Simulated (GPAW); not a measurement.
# STM contrast on alpha-Ga2Se3 ferroelectric layer monolayer

What would a tunnelling microscope show on alpha-Ga2Se3 ferroelectric layer monolayer?

Method: GPAW, PAW setups; layer in a repeated cell with vacuum, relaxation of atoms and in-plane cell, in the first sound run; inputs show where later runs differ, in GPAW 26.7.0.

This is a report of a sequence of runs, with most program output left out.

### Step 1. Set-up

The cell holds 5 atoms: 3 Se and 2 Ga. Cell: a = 3.840 Å, b = 3.840 Å, c = 20.570 Å, α = 90.0°, β = 90.0°, γ = 120.0°. Vacuum lies along c.

### Step 2. Relaxation

Forces are removed first; all later runs use this geometry.

File run.py:

```python
import json
import numpy as np
from ase import Atoms
from ase.filters import FrechetCellFilter
from ase.optimize import BFGS
from gpaw import GPAW, PW

slab = Atoms(
    ['Se', 'Ga', 'Se', 'Ga', 'Se'],
    positions=[
        [0.00000, 0.00000, 7.00000],
        [-0.00000, 2.21703, 8.23952],
        [-0.00000, 2.21703, 10.65952],
        [1.92000, 1.10851, 12.32015],
        [0.00000, 0.00000, 13.57015]],
    cell=[[3.84, 0.0, 0.0], [-1.92, 3.32554, 0.0], [0.0, 0.0, 20.5701]],
    pbc=[True, True, True])

slab.calc = GPAW(mode=PW(600), xc='PBE', kpts={'size': (9, 9, 1), 'gamma': True},
                 occupations={'name': 'fermi-dirac', 'width': 0.05}, nbands='200%',
                 convergence={'density': 1e-05}, maxiter=200,
                 symmetry={'tolerance': 1e-3}, txt='slab.txt')
result = {}
# The in-plane cell is free; stress needs a cell that repeats along all three vectors
path = []
opt = BFGS(FrechetCellFilter(slab, mask=[1, 1, 0, 0, 0, 1]), maxstep=0.2)
opt.attach(lambda: path.append((slab.get_potential_energy(), slab.positions.tolist(), slab.get_forces().tolist())))
result['relaxed'] = bool(opt.run(fmax=0.02, steps=45))
result['path'] = path
result['cell'] = slab.cell.tolist()
print('in-plane lattice', slab.cell.cellpar().round(4)[[0, 1, 5]])
energy = slab.get_potential_energy()
fermi = slab.calc.get_fermi_level()
v = slab.calc.get_electrostatic_potential().mean((0, 1)) - fermi
n = slab.calc.get_pseudo_density().mean((0, 1))
L = slab.cell[2, 2]
z = np.arange(len(v)) * L / len(v)
low, high = slab.positions[:, 2].min(), slab.positions[:, 2].max()
below, above = np.interp([low - 4.8, high + 4.8], z, v)
slopes = [np.interp(x, z, np.gradient(v, z)) for x in (low - 4.8, high + 4.8)]
eps = np.array([[slab.calc.get_eigenvalues(k, s) for k in range(len(slab.calc.get_ibz_k_points()))]
                for s in range(slab.calc.get_number_of_spins())]) - fermi
top, bottom = eps[eps < 0].max(), eps[eps > 0].min()
dipole = slab.get_dipole_moment()[2]
print(f'energy {energy:.4f} eV, Fermi level {fermi:.4f} eV, dipole {dipole:.5f} e A')
print(f'potential 4.8 A off the faces, from the Fermi level: lower {below:.4f} eV, upper {above:.4f} eV')
print(f'slope of the potential there: lower {slopes[0]:.5f}, upper {slopes[1]:.5f} eV/A')
print(f'nearest levels on the mesh: {top:.4f} and {bottom:.4f} eV')
print('magnetic moment', round(slab.get_magnetic_moment(), 3))
result.update(energy=energy, fermi=fermi, dipole=dipole, below=below, above=above, slopes=slopes, edges=[top, bottom],
              z=z.tolist(), v=v.tolist(), n=n.tolist(), positions=slab.positions.tolist(),
              forces=slab.get_forces(apply_constraint=False).tolist(), moments=slab.get_magnetic_moments().tolist())
json.dump(result, open('result.json', 'w'))
```

Command:

```
> OMP_NUM_THREADS=1 OPENBLAS_NUM_THREADS=1 python run.py
```

Wall time 7.2 min (1 thread of Intel Xeon Platinum 8488C (Sapphire Rapids), shared host); peak memory 0.4 GiB.

Numbers from this step:

```
dipole along the normal                    : -0.1347 e·Å
levels nearest the Fermi level on the mesh : -0.5408, 0.4213 eV from the Fermi level
```

Electrostatic potential energy of an electron (without an applied field's), less the Fermi level, planar mean against z:

| z (Å) | electrostatic potential energy of an electron (without an applied field's), less the Fermi level, planar mean (eV) |
| --- | --- |
| 0.0 | 5.00 |
| 0.5 | 4.95 |
| 1.0 | 4.91 |
| 1.5 | 4.86 |
| 2.0 | 4.82 |
| 2.5 | 4.77 |
| 3.0 | 4.72 |
| 3.5 | 4.68 |
| 4.0 | 4.63 |
| 4.5 | 4.57 |
| 5.0 | 4.46 |
| 5.5 | 4.16 |
| 6.0 | 2.96 |
| 6.5 | -1.93 |
| 7.0 | -14.3 |
| 7.5 | -10.8 |
| 8.0 | -8.96 |
| 8.5 | -7.71 |
| 9.0 | -0.542 |
| 9.5 | 2.16 |
| 10.0 | -0.867 |
| 10.5 | -11.9 |
| 11.0 | -7.72 |
| 11.5 | -2.29 |
| 12.0 | -7.02 |
| 12.5 | -7.54 |
| 13.0 | -6.99 |
| 13.5 | -14.3 |
| 14.0 | -3.17 |
| 14.5 | 3.38 |
| 15.0 | 5.02 |
| 15.5 | 5.35 |
| 16.0 | 5.40 |
| 16.5 | 5.37 |
| 17.0 | 5.33 |
| 17.5 | 5.28 |
| 18.0 | 5.24 |
| 18.5 | 5.19 |
| 19.0 | 5.15 |
| 19.5 | 5.10 |
| 20.0 | 5.05 |

The pseudo valence density, planar mean oscillates, so the rows of the table below give means over windows of 1 Å about each position, cut where the curve ends. Its maxima inside the range that stand out by 2 % of the span (Å: e/Å³): 6.7: 0.293, 7.5: 0.398, 8.7: 0.139, 10.3: 0.291, 11.1: 0.334, 13.0: 0.385, 13.9: 0.294. Its minima: 7.0: 0.198, 8.4: 0.0529, 9.3: 0.108, 10.6: 0.171, 12.2: 0.0518, 13.5: 0.178.

Table of pseudo valence density, planar mean by z; means over each step:

z (Å), pseudo valence density, planar mean (e/Å³) and a bar:
```
        3      0.000 
        4      0.000 
        5      0.005 #
        6      0.092 #########
        7      0.267 ###########################
        8      0.219 ######################
        9      0.119 ############
       10      0.211 #####################
       11      0.270 ###########################
       12      0.143 ##############
       13      0.301 ##############################
       14      0.215 #####################
       15      0.034 ###
       16      0.002 
       17      0.000 
       18      0.000
```

The relaxation lowered the energy of the cell by 0.0528 eV (energies extrapolated to zero smearing; the optimiser's log prints free energies). The largest force left on a free atom is 0.012 eV/Å.

### Step 3. The slab's potential

The work function is the vacuum plateau of the electrostatic potential less the Fermi level; a dipole layer lets the two faces have plateaus of their own.

This step: GPAW, PAW setups; slab in vacuum (GPAW 26.7.0).

The cell differs from the one that the last finished run ended in (c 20.570 → 20.373 Å).

File run.py:

```python
import json
import numpy as np
from ase import Atoms
from ase.dft.stm import STM
from gpaw import GPAW, PW

slab = Atoms(
    ['Se', 'Ga', 'Se', 'Ga', 'Se'],
    positions=[
        [-0.00000, 0.00000, 7.00000],
        [-0.00000, 2.21846, 8.15283],
        [-0.00000, 2.21846, 10.52632],
        [1.92124, 1.10922, 12.11846],
        [0.00000, -0.00000, 13.37300]],
    cell=[[3.84247, -0.0, 0.0], [-1.92124, 3.32768, 0.0], [0.0, 0.0, 20.373]],
    pbc=[True, True, False])

slab.calc = GPAW(mode=PW(400), xc='PBE', kpts={'size': (9, 9, 1), 'gamma': True},
                 occupations={'name': 'fermi-dirac', 'width': 0.05}, nbands='200%',
                 convergence={'density': 1e-05}, maxiter=200,
                 poissonsolver={'dipolelayer': 'xy'},
                 symmetry={'tolerance': 1e-3}, txt='slab.txt')
result = {}
energy = slab.get_potential_energy()
fermi = slab.calc.get_fermi_level()
v = slab.calc.get_electrostatic_potential().mean((0, 1)) - fermi
n = slab.calc.get_pseudo_density().mean((0, 1))
L = slab.cell[2, 2]
z = np.arange(len(v)) * L / len(v)
low, high = slab.positions[:, 2].min(), slab.positions[:, 2].max()
below, above = np.interp([low - 4.8, high + 4.8], z, v)
slopes = [np.interp(x, z, np.gradient(v, z)) for x in (low - 4.8, high + 4.8)]
eps = np.array([[slab.calc.get_eigenvalues(k, s) for k in range(len(slab.calc.get_ibz_k_points()))]
                for s in range(slab.calc.get_number_of_spins())]) - fermi
top, bottom = eps[eps < 0].max(), eps[eps > 0].min()
dipole = slab.get_dipole_moment()[2]
print(f'energy {energy:.4f} eV, Fermi level {fermi:.4f} eV, dipole {dipole:.5f} e A')
print(f'potential 4.8 A off the faces, from the Fermi level: lower {below:.4f} eV, upper {above:.4f} eV')
print(f'slope of the potential there: lower {slopes[0]:.5f}, upper {slopes[1]:.5f} eV/A')
print(f'nearest levels on the mesh: {top:.4f} and {bottom:.4f} eV')
print('magnetic moment', round(slab.get_magnetic_moment(), 3))
result.update(energy=energy, fermi=fermi, dipole=dipole, below=below, above=above, slopes=slopes, edges=[top, bottom],
              z=z.tolist(), v=v.tolist(), n=n.tolist(), positions=slab.positions.tolist(),
              forces=slab.get_forces(apply_constraint=False).tolist(), moments=slab.get_magnetic_moments().tolist())

# Images need the states of the whole zone, up to time reversal
slab.calc = slab.calc.fixed_density(symmetry={'point_group': False}, txt='states.txt', nbands='290%',
                                    convergence={'bands': 'CBM+1.8'})
stm = STM(slab)
result['stm'] = []
for bias in [-2.0, -1.0, 1.5]:
    height = high + 4.0
    current = stm.get_averaged_current(bias, height)
    x, y, h = stm.scan(bias, current)
    i, f = divmod(height / L * stm.ldos.shape[2], 1)
    I = abs((1 - f) * stm.ldos[:, :, int(i)] + f * stm.ldos[:, :, int(i) + 1])
    print(f'bias {bias} V: mean current at 4.0 A {current:.4e}, corrugation {np.ptp(h):.4f} A')
    result['stm'].append(dict(bias=bias, current=current, h=(h - high).tolist(), I=I.tolist()))
json.dump(result, open('result.json', 'w'))
```

It took 73 s on 1 thread; peak memory 0.39 GiB.

This step gave:

| Quantity | Value |
| --- | --- |
| dipole along the normal | -0.08084 e·Å |
| levels nearest the Fermi level on the mesh | -0.5302, 0.4103 eV from the Fermi level |
| upper work function | 5.571 eV |
| lower work function | 4.427 eV |
| corrugation -2 | 0.2991 Å |
| corrugation -1 | 0.2941 Å |
| corrugation 1.5 | 0.1646 Å |
| upper ionisation energy | 6.101 eV |

Table of electrostatic potential energy of an electron (without an applied field's), less the Fermi level, planar mean by z:

```
z (Å)  electrostatic potential energy of an electron (without an applied field's), less the Fermi level, planar mean (eV)
  0.0                                                                                                                5.00
  0.5                                                                                                                4.43
  1.0                                                                                                                4.43
  1.5                                                                                                                4.43
  2.0                                                                                                                4.43
  2.5                                                                                                                4.43
  3.0                                                                                                                4.43
  3.5                                                                                                                4.43
  4.0                                                                                                                4.42
  4.5                                                                                                                4.40
  5.0                                                                                                                4.31
  5.5                                                                                                                3.93
  6.0                                                                                                                2.22
  6.5                                                                                                               -4.47
  7.0                                                                                                               -15.9
  7.5                                                                                                               -9.10
  8.0                                                                                                               -9.59
  8.5                                                                                                               -5.85
  9.0                                                                                                               0.579
  9.5                                                                                                                2.03
 10.0                                                                                                               -2.95
 10.5                                                                                                               -13.5
 11.0                                                                                                               -5.20
 11.5                                                                                                               -2.84
 12.0                                                                                                               -8.22
 12.5                                                                                                               -6.51
 13.0                                                                                                               -8.94
 13.5                                                                                                               -12.8
 14.0                                                                                                              -0.684
 14.5                                                                                                                4.07
 15.0                                                                                                                5.23
 15.5                                                                                                                5.49
 16.0                                                                                                                5.55
 16.5                                                                                                                5.57
 17.0                                                                                                                5.57
 17.5                                                                                                                5.57
 18.0                                                                                                                5.57
 18.5                                                                                                                5.57
 19.0                                                                                                                5.57
 19.5                                                                                                                5.57
 20.0                                                                                                                5.52
```

The pseudo valence density, planar mean oscillates, so the rows of the table below give means over windows of 1 Å about each position, cut where the curve ends. Its maxima inside the range that stand out by 2 % of the span (Å: e/Å³): 6.6: 0.296, 7.4: 0.399, 8.7: 0.142, 10.2: 0.289, 11.0: 0.331, 12.9: 0.383, 13.8: 0.292. Its minima: 7.0: 0.187, 8.3: 0.0530, 9.1: 0.108, 10.6: 0.195, 12.1: 0.0494, 13.4: 0.178.

The pseudo valence density, planar mean by z; means over each step:

z (Å), pseudo valence density, planar mean (e/Å³) and a bar:
```
        3      0.000 
        4      0.000 
        5      0.008 #
        6      0.122 ############
        7      0.281 ############################
        8      0.184 ##################
        9      0.123 ############
       10      0.220 ######################
       11      0.273 ###########################
       12      0.142 ##############
       13      0.300 ##############################
       14      0.198 ####################
       15      0.025 ##
       16      0.001 
       17      0.000 
       18      0.000
```

Tip height over the top atom over a1 and a2. Sample bias -2 V, constant current at the mean current 4.0 Å over the top atom.

Ten even steps from '_' (3.87 Å) to '@' (4.17 Å):
```
@@@@%%##**==--::....::--==**##%%@@@@
@@%%##**++==::......::==++**##%%@@@@
%%##**++==::........::==++**##%%%%%%
##**++==--..______..--==++**########
++====::..________..::====++********
==--::..__________..::--====++++++==
--::....________....::----========--
::......______......::::::::--::::::
....................................
::::::::--::::::::........__........
----========----::....________....::
====++++++====--::....______....::--
++********++====::..________..::====
##########**++==--....__....--==++**
%%%%%%%%##**++==::........::==++**##
@@@@@@%%##**++==::......::==++**##%%
@@@@@@%%##**==--::....::--==**##%%@@
@@@@@@%%##++==--::..::--==++##%%@@@@
```
Columns: a1 from 0 to 0.944; rows upwards: a2 from 0 to 0.944.

Local density of states summed over the bias window over a1 and a2. Sample bias -2 V, constant height 4.0 Å over the top atom.

Ten even steps from '0' (0.47 × 1e-5 arbitrary) to '9' (1.10 × 1e-5 arbitrary):
```
998653210012356899
886542100012456889
765421000012456788
654210000012456666
432100000012345555
321000000012334443
110000000011222222
100000000011111111
000000000000011000
111111111000000000
122222211000000001
334443321000000012
455554321100001123
666665421100011245
788765421000012456
898865421000124568
999865321001235689
998764311011346789
```
Columns: a1 from 0 to 0.944; rows upwards: a2 from 0 to 0.944.

Tip height over the top atom over a1 and a2. Sample bias -1 V, constant current at the mean current 4.0 Å over the top atom.

Ten even steps from '_' (3.87 Å) to '@' (4.16 Å):
```
@@@@%%##**==--::....::--==**##%%@@@@
@@%%##**++==::......::==++**##%%@@@@
%%##**++==--........--==++**##%%%%%%
##**++==--..______..--==++**########
++====--..________..--====++********
==--::..__________..::--====++++++==
--::....________....::----========--
::......______......::::::------::::
....................................
::::::------::::::........__........
----========----::....________....::
====++++++====--::....______....::--
++********++====--..________..--====
##########**++==--....__....--==++**
%%%%%%%%##**++==--........--==++**##
@@@@@@%%##**++==::......::==++**##%%
@@@@@@%%##**==--::....::--==**##%%@@
@@@@@@%%##++==--::..::--==++##%%@@@@
```
Columns: a1 from 0 to 0.944; rows upwards: a2 from 0 to 0.944.

Local density of states summed over the bias window over a1 and a2. Sample bias -1 V, constant height 4.0 Å over the top atom.

Values in units of 1e-6 arbitrary, 12 rows by 16 columns, each cell a mean:
```
1.8 1.8 1.6 1.5 1.3 1.1 1.0 0.9 0.9 1.0 1.2 1.3 1.5 1.7 1.8 1.9
1.7 1.6 1.4 1.3 1.1 1.0 0.9 0.9 1.0 1.1 1.2 1.4 1.5 1.6 1.7 1.8
1.4 1.3 1.2 1.1 1.0 0.9 0.9 0.9 1.0 1.1 1.2 1.3 1.4 1.5 1.5 1.5
1.2 1.1 1.0 0.9 0.9 0.8 0.8 0.9 1.0 1.0 1.1 1.2 1.3 1.3 1.3 1.3
1.0 1.0 0.9 0.9 0.9 0.9 0.9 0.9 0.9 1.0 1.0 1.1 1.1 1.1 1.1 1.1
0.9 0.9 0.9 0.9 0.9 0.9 0.9 0.9 0.9 1.0 1.0 1.0 1.0 1.0 1.0 1.0
1.0 1.0 1.1 1.1 1.1 1.1 1.0 1.0 0.9 0.9 0.9 0.9 0.9 0.9 0.9 1.0
1.1 1.2 1.2 1.2 1.2 1.2 1.1 1.0 0.9 0.9 0.9 0.8 0.9 0.9 1.0 1.1
1.4 1.5 1.5 1.5 1.4 1.3 1.2 1.1 0.9 0.9 0.9 0.9 0.9 1.0 1.2 1.3
1.6 1.7 1.7 1.6 1.5 1.3 1.2 1.1 0.9 0.9 0.9 1.0 1.1 1.2 1.4 1.5
1.8 1.8 1.8 1.7 1.5 1.3 1.2 1.0 0.9 0.9 1.0 1.1 1.3 1.4 1.6 1.7
1.9 1.9 1.8 1.6 1.4 1.3 1.1 1.0 0.9 1.0 1.1 1.2 1.4 1.6 1.7 1.9
```
Columns: a1 from 0 to 0.944; rows upwards: a2 from 0 to 0.944.

(Continued in part 2 of 2.)

[Logs are printed without paths, hosts, clocks, repeated set-up lines and the standing remarks that a program may print on its own settings, such as how far it seeks lower states.]

[Hosts, paths, dates, database ids (printed as entryN), source tags and the programs' standing remarks are cut or masked in the printed files.]
